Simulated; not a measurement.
## Simulated STM of Fe(100)-c(2x2)-Co surface alloy

Aim: Tersoff-Hamann images and vacuum spectra of Fe(100)-c(2x2)-Co surface alloy.

Main program and level: unnamed code; plane-wave DFT, PBE-D3(BJ), built-in PAW, in the first sound run; inputs show where later runs differ.

Most raw output is cut from this account.

## 1. The starting structure

The cell holds 10 atoms: 9 Fe and 1 Co. Its edges and angles: a = 4.059 Å, b = 4.059 Å, c = 23.040 Å, α = 90.0°, β = 90.0°, γ = 90.0°. Vacuum lies along c.

## 2. Relaxation

The structure is relaxed first, because levels and dipoles at a surface follow the positions of the outer atoms.

input.yaml

```yaml
crystal:
  lattice:
    - [4.058792924, 0.0, 0.0]
    - [0.0, 4.058792924, 0.0]
    - [0.0, 0.0, 23.04]
  atoms:
    - { symbol: Fe, position: [0.0, 0.0, 0.3689236111], spin: 2.5 }
    - { symbol: Fe, position: [0.5, 0.5, 0.3689236111], spin: 2.5 }
    - { symbol: Fe, position: [0.0, 0.5, 0.4312065972], spin: 2.5 }
    - { symbol: Fe, position: [0.5, 0.0, 0.4312065972], spin: 2.5 }
    - { symbol: Fe, position: [0.0, 0.0, 0.4934895833], spin: 2.5 }
    - { symbol: Fe, position: [0.5, 0.5, 0.4934895833], spin: 2.5 }
    - { symbol: Fe, position: [0.0, 0.5, 0.5557725694], spin: 2.5 }
    - { symbol: Fe, position: [0.5, 0.0, 0.5557725694], spin: 2.5 }
    - { symbol: Fe, position: [0.0, 0.0, 0.6180555556], spin: 2.5 }
    - { symbol: Co, position: [0.5, 0.5, 0.6310763889], spin: 2.0 }
magnetization:
  spin_polarized: true
kpoints:
  mp_grid: { grid: [7, 7, 1] }
hamiltonian:
  xc: pbe
  dispersion: d3bj
scf:
  occupations: { method: fermi_dirac, width: 0.1 }
  convergence: { dr2_threshold: 1.0e-08 }
efield:
  axis: 3
  dipole_correction: true
  ramp_position: 0.97
  ramp_width: 0.06
relax:
  f_tol: 0.015
  max_steps: 90
  constraints: [{ sites: [0, 1, 2, 3] }]
output:
  write_potential: true
  write_density: true
  volumetric_format: npy
```

The run is started by

```sh
> dft run input.yaml --threads 4 --pin off --max-ram 6144MiB --backend cpu --events-out ev --progress --plain --runs-dir out
```

Elapsed: 6.9 min, on 4 threads of AMD EPYC 7R43, shared host; peak memory 1.5 GiB; 26 min of CPU time.

The steps of the relaxation:

| step | energy less that of the first step (eV) | largest force component (eV/Å) |
| --- | --- | --- |
| 1 | 0.0000 | 2.6666 |
| 2 | -0.3667 | 1.1351 |
| 3 | -0.5115 | 1.1829 |
| 4 | -0.6190 | 0.3385 |
| 5 | -0.6021 | 1.3002 |
| 6 | -0.6240 | 0.2062 |
| 7 | -0.6074 | 1.3019 |
| 8 | -0.6255 | 0.0949 |
| 9 | -0.6555 | 0.4125 |
| 10 | -0.6479 | 1.1406 |
| 11 | -0.6582 | 0.0974 |
| 12 | -0.6584 | 0.1104 |
| 13 | -0.6585 | 0.0291 |
| 14 | -0.6585 | 0.0173 |
| 15 | -0.6585 | 0.0017 |

Relaxation steps 5, 7, 10 were tried and not accepted.

Forces are held to the 8 operations that the run works with; a distortion that breaks them can't arise in this run.

The atoms that moved most (Å):

| atom | dx | dy | dz | length |
| --- | --- | --- | --- | --- |
| Co10 | 0.000 | 0.000 | -0.408 | 0.408 |
| Fe5 | 0.000 | 0.000 | 0.036 | 0.036 |
| Fe9 | 0.000 | 0.000 | -0.030 | 0.030 |
| Fe7 | 0.000 | 0.000 | 0.026 | 0.026 |
| Fe8 | 0.000 | 0.000 | 0.026 | 0.026 |
| Fe6 | 0.000 | 0.000 | 0.023 | 0.023 |

Numbers from this step:

```yaml
energy_at_zero_smearing: -45448.1361 eV
total_moment: 25.50 μB
work_function_upper_face: 3.949 eV
work_function_lower_face: 3.810 eV
dipole_along_the_normal: -0.01268 e·Å
step_between_the_vacuum_levels: 0.1393 eV
```

Site moment by atom:

| atom | site moment (μB) |
| --- | --- |
| Fe1 | 2.96 |
| Fe2 | 2.96 |
| Fe3 | 2.40 |
| Fe4 | 2.40 |
| Fe5 | 2.53 |
| Fe6 | 2.51 |
| Fe7 | 2.41 |
| Fe8 | 2.41 |
| Fe9 | 2.92 |
| Co10 | 1.90 |

The relaxation took 15 steps and lowered the energy by 0.66 eV; the largest force on the free atoms ends at 0.0017 eV/Å.

The work function of the upper face is 3.95 eV.

## 3. Band densities for the images

This step: plane-wave DFT, PBE-D3(BJ), built-in PAW; Tersoff-Hamann images.

In the Tersoff-Hamann model the current follows the density of the states between the Fermi level and the bias, at the tip's place. That density is a faint tail, so the mesh is dense, empty bands are added and converged tightly, and narrow windows give the spectrum.

input.yaml

```yaml
crystal:
  lattice:
    - [4.058792924, 0.0, 0.0]
    - [0.0, 4.058792924, 0.0]
    - [0.0, 0.0, 23.04]
  atoms:
    - { symbol: Fe, position: [0.0, 0.0, 0.3689236111], spin: 2.5 }
    - { symbol: Fe, position: [0.5, 0.5, 0.3689236111], spin: 2.5 }
    - { symbol: Fe, position: [0.0, 0.5, 0.4312065972], spin: 2.5 }
    - { symbol: Fe, position: [0.5, 0.0, 0.4312065972], spin: 2.5 }
    - { symbol: Fe, position: [0.0, 0.0, 0.4950493773], spin: 2.5 }
    - { symbol: Fe, position: [0.5, 0.5, 0.4944836051], spin: 2.5 }
    - { symbol: Fe, position: [0.0, 0.5, 0.5568841908], spin: 2.5 }
    - { symbol: Fe, position: [0.5, 0.0, 0.5568841908], spin: 2.5 }
    - { symbol: Fe, position: [0.0, 0.0, 0.6167696233], spin: 2.5 }
    - { symbol: Co, position: [0.5, 0.5, 0.6133715436], spin: 2.0 }
magnetization:
  spin_polarized: true
kpoints:
  mp_grid: { grid: [16, 16, 1] }
hamiltonian:
  xc: pbe
  dispersion: d3bj
scf:
  occupations: { method: fermi_dirac, width: 0.05 }
  convergence: { dr2_threshold: 1.0e-09 }
  n_extra_bands: 22
efield:
  axis: 3
  dipole_correction: true
  ramp_position: 0.97
  ramp_width: 0.06
output:
  band_densities:
    - { e_range: [-0.3, 0] }
    - { e_range: [-1.0, 0] }
    - { e_range: [-2.0, 0] }
    - { e_range: [0, 0.3] }
    - { e_range: [0, 1.0] }
    - { e_range: [0, 2.0] }
    - { e_range: [-2.0, -1.8] }
    - { e_range: [-1.8, -1.6] }
    - { e_range: [-1.6, -1.4] }
    - { e_range: [-1.4, -1.2] }
    - { e_range: [-1.2, -1.0] }
    - { e_range: [-1.0, -0.8] }
    - { e_range: [-0.8, -0.6] }
    - { e_range: [-0.6, -0.4] }
    - { e_range: [-0.4, -0.2] }
    - { e_range: [-0.2, 0.0] }
    - { e_range: [0.0, 0.2] }
    - { e_range: [0.2, 0.4] }
    - { e_range: [0.4, 0.6] }
    - { e_range: [0.6, 0.8] }
    - { e_range: [0.8, 1.0] }
    - { e_range: [1.0, 1.2] }
    - { e_range: [1.2, 1.4] }
    - { e_range: [1.4, 1.6] }
    - { e_range: [1.6, 1.8] }
    - { e_range: [1.8, 2.0] }
  band_residual_tolerance: 0.0001
  dos: { projected: true, e_range: [-5, 4] }
  write_potential: true
  write_density: true
  volumetric_format: npy
```

Wall time 5.7 min (4 threads); peak memory 3.7 GiB; 22 min of CPU time.

Numbers from this step:

```yaml
energy_at_zero_smearing: -45448.1433 eV
total_moment: 25.93 μB
work_function_upper_face: 3.941 eV
work_function_lower_face: 3.816 eV
dipole_along_the_normal: -0.01140 e·Å
decay_constant_at_minus_0p3_v: 1.088 Å⁻¹
decay_constant_at_minus_1_v: 1.135 Å⁻¹
decay_constant_at_minus_2_v: 1.179 Å⁻¹
decay_constant_at_plus_0p3_v: 0.9714 Å⁻¹
decay_constant_at_plus_1_v: 0.9643 Å⁻¹
decay_constant_at_plus_2_v: 0.9463 Å⁻¹
step_between_the_vacuum_levels: 0.1253 eV
```

Tip height over the top atom over a1 and a2. Constant current at the density 3.650e-04 e/Å^3, sample bias +1 V.

Values in Å, 12 rows by 16 columns, each cell a mean:
```
3.46 3.46 3.46 3.47 3.47 3.48 3.48 3.48 3.48 3.48 3.48 3.47 3.47 3.47 3.46 3.46
3.46 3.46 3.47 3.48 3.48 3.49 3.49 3.50 3.50 3.50 3.49 3.49 3.48 3.47 3.47 3.46
3.47 3.47 3.48 3.49 3.50 3.51 3.52 3.52 3.52 3.52 3.51 3.50 3.49 3.48 3.47 3.47
3.47 3.48 3.49 3.50 3.51 3.53 3.54 3.54 3.54 3.54 3.53 3.52 3.51 3.49 3.48 3.47
3.48 3.48 3.49 3.51 3.53 3.54 3.55 3.56 3.56 3.56 3.55 3.54 3.52 3.50 3.49 3.48
3.48 3.48 3.50 3.51 3.53 3.55 3.56 3.57 3.57 3.57 3.56 3.54 3.52 3.51 3.49 3.48
3.48 3.48 3.50 3.51 3.53 3.55 3.56 3.57 3.57 3.56 3.55 3.54 3.52 3.50 3.49 3.48
3.47 3.48 3.49 3.51 3.52 3.54 3.55 3.56 3.56 3.55 3.54 3.53 3.52 3.50 3.49 3.48
3.47 3.47 3.48 3.50 3.51 3.52 3.53 3.53 3.54 3.53 3.52 3.51 3.50 3.49 3.48 3.47
3.46 3.47 3.47 3.48 3.49 3.50 3.51 3.51 3.51 3.51 3.50 3.50 3.49 3.48 3.47 3.47
3.46 3.46 3.47 3.47 3.48 3.48 3.49 3.49 3.49 3.49 3.49 3.48 3.47 3.47 3.46 3.46
3.46 3.46 3.46 3.47 3.47 3.47 3.48 3.48 3.48 3.48 3.48 3.47 3.47 3.46 3.46 3.46
```
Columns: a1 from 0 to 0.967; rows upwards: a2 from 0 to 0.967.

Tip height over the top atom over a1 and a2. Constant current at the density 7.343e-04 e/Å^3, sample bias +2 V, tip polarisation 0.4 along the up spin.

Ten even steps from '0' (3.46 Å) to '9' (3.57 Å), each cell a mean:
```
999987654321100000112345678999
999887654321100000112345678899
888876654321100000112345667888
777665543321110001112334556677
666555443221111011112234455566
444444332221111111112223344444
333333222221111111112222233333
222222221111111111111112222222
111111111111122222111111111111
000000011111222222211111000000
000000011111222222211111000000
000000011111222222211111000000
000111111111222222211111111100
111111111111111111111111111111
333322222211111111111222222333
444443332221111111112223334444
555554433221111111112233445555
777665543321110001112334556677
888776554321100000112345567788
998887654321100000112345678889
999987654321100000112345678999
999987654321100000112345678999
```
Columns: a1 from 0 to 0.967; rows upwards: a2 from 0 to 0.967.

Tip height over the top atom over a1 and a2. Constant current at the density 3.025e-05 e/Å^3, sample bias -0.3 V.

Ten even steps from '_' (3.452 Å) to '@' (3.518 Å), each cell a mean:
```
______..::--==++**##%%%%@@@@@@@@@@@@@@%%%%##**++==--::..____
____....::--==++**##%%%%@@@@@@@@@@@@@@%%%%##**++==--::....__
....::::--==++++**##%%%%@@@@@@@@@@@@@@%%%%##**++++==--::::..
--------==++++**####%%%%@@@@@@@@@@@@@@%%%%####**++++==------
======++++****######%%%%%%@@@@@@@@@@%%%%%%######****++++====
**********######%%%%%%%%%%%%%%%%%%%%%%%%%%%%%%######********
############%%%%%%%%%%%%%%%%%%%%%%%%%%%%%%%%%%%%%%##########
%%%%%%%%%%%%%%%%%%%%%%%%##############%%%%%%%%%%%%%%%%%%%%%%
@@@@@@@@@@@@@@%%%%%%%%##################%%%%%%%%@@@@@@@@@@@@
@@@@@@@@@@@@@@@@%%%%%%####**********####%%%%%%@@@@@@@@@@@@@@
@@@@@@@@@@@@@@@@%%%%######**********######%%%%@@@@@@@@@@@@@@
@@@@@@@@@@@@@@@@%%%%%%####**********####%%%%%%@@@@@@@@@@@@@@
@@@@@@@@@@@@@@@@%%%%%%######******######%%%%%%@@@@@@@@@@@@@@
%%%%%%%%%%%%%%%%%%%%%%%%##############%%%%%%%%%%%%%%%%%%%%%%
##########%%%%%%%%%%%%%%%%%%%%%%%%%%%%%%%%%%%%%%%%%%########
********########%%%%%%%%%%%%%%%%%%%%%%%%%%%%%%########******
==++++++++****####%%%%%%%%@@@@@@@@@@%%%%%%%%####****++++++++
------====++++**####%%%%@@@@@@@@@@@@@@%%%%####**++++====----
::::::----==++****##%%%%@@@@@@@@@@@@@@%%%%##****++==----::::
__....::::--==++**##%%%%@@@@@@@@@@@@@@%%%%##**++==--::::....
______..::--==++**##%%%%@@@@@@@@@@@@@@%%%%##**++==--::..____
______..::::--++**##%%%%@@@@@@@@@@@@@@%%%%##**++--::::..____
```
Columns: a1 from 0 to 0.967; rows upwards: a2 from 0 to 0.967.

Tip height over the top atom over a1 and a2. Constant current at the density 1.633e-04 e/Å^3, sample bias -2 V, tip polarisation 0.4 along the up spin.

Ten even steps from '0' (3.473 Å) to '9' (3.556 Å), each cell a mean:
```
999987654321100000112345678999
998877654321100000112345677889
888776544321100000112344567788
777665443221110001112234456677
665554433221110001112233445556
444443332221111111112223334444
333322222211111111111222222333
222222111111111111111111122222
111111111111222222211111111111
000000011111222222211111000000
000000011111222222211111000000
000000011111222222211111000000
000001111111222222211111110000
111111111111111111111111111111
222222222211111111111222222222
444333322221111111112222333344
555544333221111111112233344555
776665443221110001112234456667
887776543321100000112334567778
998877654321100000112345677889
999887654321100000112345678899
999987654321100000112345678999
```
Columns: a1 from 0 to 0.967; rows upwards: a2 from 0 to 0.967.

Density over a1 and a2. Constant height 3.5 Å over the top atom, sample bias -1 V.

Ten even steps from '_' (7.62 × 1e-5 e/Å³) to '@' (8.40 × 1e-5 e/Å³), each cell a mean:
```
****########%%%%%%@@@@@@@@@@@@@@@@@@@@@@@@@@%%%%%%########**
############%%%%%%%%@@@@@@@@@@@@@@@@@@@@@@%%%%%%%%##########
##########%%%%%%%%%%%%%%%%%%%%%%%%%%%%%%%%%%%%%%%%%%########
%%%%%%%%%%%%%%%%%%%%######################%%%%%%%%%%%%%%%%%%
%%%%%%%%%%%%%%##########**************##########%%%%%%%%%%%%
%%%%%%%%%%%%######****++++++++++++++++++****######%%%%%%%%%%
@@@@@@%%%%%%####**++++====----------====++++**####%%%%%%@@@@
@@@@@@@@%%%%##****++==----::::::::::----==++****##%%%%@@@@@@
@@@@@@@@%%%%##**++==--::::..........::::--==++**##%%%%@@@@@@
@@@@@@@@%%%%##**++==--::..__________..::--==++**##%%%%@@@@@@
@@@@@@@@%%%%##**++==::::..__________..::::==++**##%%%%@@@@@@
@@@@@@@@%%%%##**++==--::..__________..::--==++**##%%%%@@@@@@
@@@@@@@@%%%%##**++==--::....______....::--==++**##%%%%@@@@@@
@@@@@@@@%%%%##**++++==--::::......::::--==++++**##%%%%@@@@@@
@@@@@@%%%%%%####**++++====----------====++++**####%%%%%%@@@@
@@@@%%%%%%%%####******++++==========++++******####%%%%%%%%@@
%%%%%%%%%%%%%%######**********************######%%%%%%%%%%%%
%%%%%%%%%%%%%%%%%%##########################%%%%%%%%%%%%%%%%
##########%%%%%%%%%%%%%%%%%%%%%%%%%%%%%%%%%%%%%%%%%%########
############%%%%%%%%@@@@@@@@@@@@@@@@@@@@@@%%%%%%%%##########
****########%%%%%%@@@@@@@@@@@@@@@@@@@@@@@@@@%%%%%%########**
****########%%%%%%@@@@@@@@@@@@@@@@@@@@@@@@@@%%%%%%########**
```
Columns: a1 from 0 to 0.967; rows upwards: a2 from 0 to 0.967.

Local density of states 4 A over the top atom against energy, zero at the Fermi level; values in e/(Å³ eV):

| energy (eV) | mean over the cell | over Co (atom 10) | over Fe (atom 9) |
| --- | --- | --- | --- |
| -1.90 | 1.4e-5 | 1.3e-5 | 1.6e-5 |
| -1.70 | 3.3e-5 | 3.2e-5 | 3.8e-5 |
| -1.50 | 2.4e-5 | 2.3e-5 | 3.0e-5 |
| -1.30 | 9.6e-6 | 1.0e-5 | 1.0e-5 |
| -1.10 | 1.6e-5 | 1.5e-5 | 1.6e-5 |
| -0.90 | 1.9e-5 | 1.8e-5 | 2.0e-5 |
| -0.70 | 2.7e-5 | 2.4e-5 | 2.9e-5 |
| -0.50 | 1.8e-5 | 1.6e-5 | 1.8e-5 |
| -0.30 | 4.0e-5 | 3.9e-5 | 3.6e-5 |
| -0.10 | 2.9e-5 | 2.8e-5 | 2.9e-5 |
| 0.10 | 6.9e-5 | 6.8e-5 | 6.7e-5 |
| 0.30 | 1.7e-4 | 1.8e-4 | 1.7e-4 |
| 0.50 | 1.7e-4 | 1.9e-4 | 1.6e-4 |
| 0.70 | 2.1e-4 | 2.6e-4 | 1.7e-4 |
| 0.90 | 8.4e-5 | 8.5e-5 | 9.0e-5 |
| 1.10 | 2.3e-4 | 1.8e-4 | 3.1e-4 |
| 1.30 | 1.2e-4 | 9.0e-5 | 1.6e-4 |
| 1.50 | 1.7e-4 | 1.5e-4 | 2.3e-4 |
| 1.70 | 5.9e-5 | 4.4e-5 | 8.0e-5 |
| 1.90 | 2.2e-4 | 2.1e-4 | 2.5e-4 |

Table of spin polarisation of the vacuum states at 4 A by energy, zero at the Fermi level:

| energy (eV) | mean over the cell | over Co (atom 10) | over Fe (atom 9) |
| --- | --- | --- | --- |
| -1.90 | 0.877 | 0.919 | 0.876 |
| -1.70 | 0.919 | 0.948 | 0.946 |
| -1.50 | 0.830 | 0.903 | 0.897 |
| -1.30 | 0.566 | 0.686 | 0.689 |
| -1.10 | 0.685 | 0.736 | 0.745 |
| -0.90 | 0.432 | 0.490 | 0.493 |
| -0.70 | -0.0493 | 0.0800 | -0.0250 |
| -0.50 | -0.521 | -0.494 | -0.487 |
| -0.30 | -0.382 | -0.406 | -0.264 |
| -0.10 | -0.222 | -0.213 | -0.129 |
| 0.10 | -0.810 | -0.828 | -0.773 |
| 0.30 | -0.0741 | -0.126 | 0.0154 |
| 0.50 | -0.303 | -0.388 | -0.202 |
| 0.70 | -0.150 | -0.347 | 0.109 |
| 0.90 | -0.120 | -0.213 | -0.0663 |
| 1.10 | -0.268 | -0.0477 | -0.423 |
| 1.30 | -0.190 | -0.0439 | -0.317 |
| 1.50 | 0.409 | 0.613 | 0.188 |
| 1.70 | -0.693 | -0.560 | -0.784 |
| 1.90 | 0.206 | 0.184 | 0.263 |

States from -1 to 0 eV. Table of planar mean of the window's density by height over the top atom:

| height over the top atom (Å) | planar mean of the window's density (e/Å³) |
| --- | --- |
| 1.50 | 0.00613 |
| 1.75 | 0.00367 |
| 2.00 | 0.00217 |
| 2.25 | 0.00127 |
| 2.50 | 7.4e-4 |
| 2.75 | 4.3e-4 |
| 3.00 | 2.5e-4 |
| 3.25 | 1.4e-4 |
| 3.50 | 8.2e-5 |
| 3.75 | 4.7e-5 |
| 4.00 | 2.6e-5 |
| 4.25 | 1.5e-5 |
| 4.50 | 8.4e-6 |
| 4.75 | 4.7e-6 |
| 5.00 | 2.7e-6 |
| 5.25 | 1.5e-6 |
| 5.50 | 8.4e-7 |
| 5.75 | 4.7e-7 |
| 6.00 | 2.6e-7 |
| 6.25 | 1.5e-7 |
| 6.50 | 8.3e-8 |
| 6.75 | 4.7e-8 |
| 7.00 | 2.7e-8 |

Projected DOS per atom over height of the atomic layer and energy from the Fermi level. Layers: Fe2 Fe2 Fe2 Fe2 FeCo from below.

Ten even steps from '_' (0.16 states/eV) to '@' (3.77 states/eV), each cell a mean:
```
__________
__________
__________
__......__
..====--__
::======--
++--------
::......::
==__....::
--....__--
..--------
--++====--
==@@@@@@++
++**==**##
==----::++
++------**
**::--::==
==--==--==
--::..--::
::::::::::
....::..__
____..____
```
Columns: height of the atomic layer (Å) from 8.5 to 14.2; rows upwards: energy from the Fermi level (eV) from -4.97 to 3.85.

Site moment by atom:

| atom | site moment (μB) |
| --- | --- |
| Fe1 | 2.98 |
| Fe2 | 2.99 |
| Fe3 | 2.44 |
| Fe4 | 2.44 |
| Fe5 | 2.59 |
| Fe6 | 2.57 |
| Fe7 | 2.45 |
| Fe8 | 2.45 |
| Fe9 | 2.94 |
| Co10 | 1.92 |

Spin density in the ca plane at fractional y = 0.500, with atoms of Fe and Co within 0.2 Å of it.

Ten even steps from '0' (0.0 e/Å³) to '9' (4.9 e/Å³), each cell a mean:
```
00000000000264100002630000000000000000000000
00000000000010000000100000000000000000000000
00000000000000000000000000000000000000000000
00000000110000001000000000000000000000000000
00000002751000026410000361000000000000000000
00000003982000039610001692000000000000000000
00000001320000013200000120000000000000000000
00000000000000000000000000000000000000000000
00000000000000000000000000000000000000000000
00000000000132000001320000000000000000000000
00000000000396100003961000000000000000000000
```
Columns run along c (16.0 Å, from fractional 0.24 to 0.93 of the cell), rows up along a (4.1 Å). Atoms in or near the plane, at fractional coordinates: Fe at (0.37, 0.50), Fe at (0.43, 0.00), Fe at (0.49, 0.50), Fe at (0.56, 0.00), Co at (0.61, 0.50).

(Part 1 of 2 ends here.)

[Logs are printed without paths, hosts, clocks, repeated set-up lines and the standing remarks that a program may print on its own settings, such as how far it seeks lower states.]

[Hosts, paths, dates, database ids (printed as entryN), source tags and the programs' standing remarks are cut or masked in the printed files.]
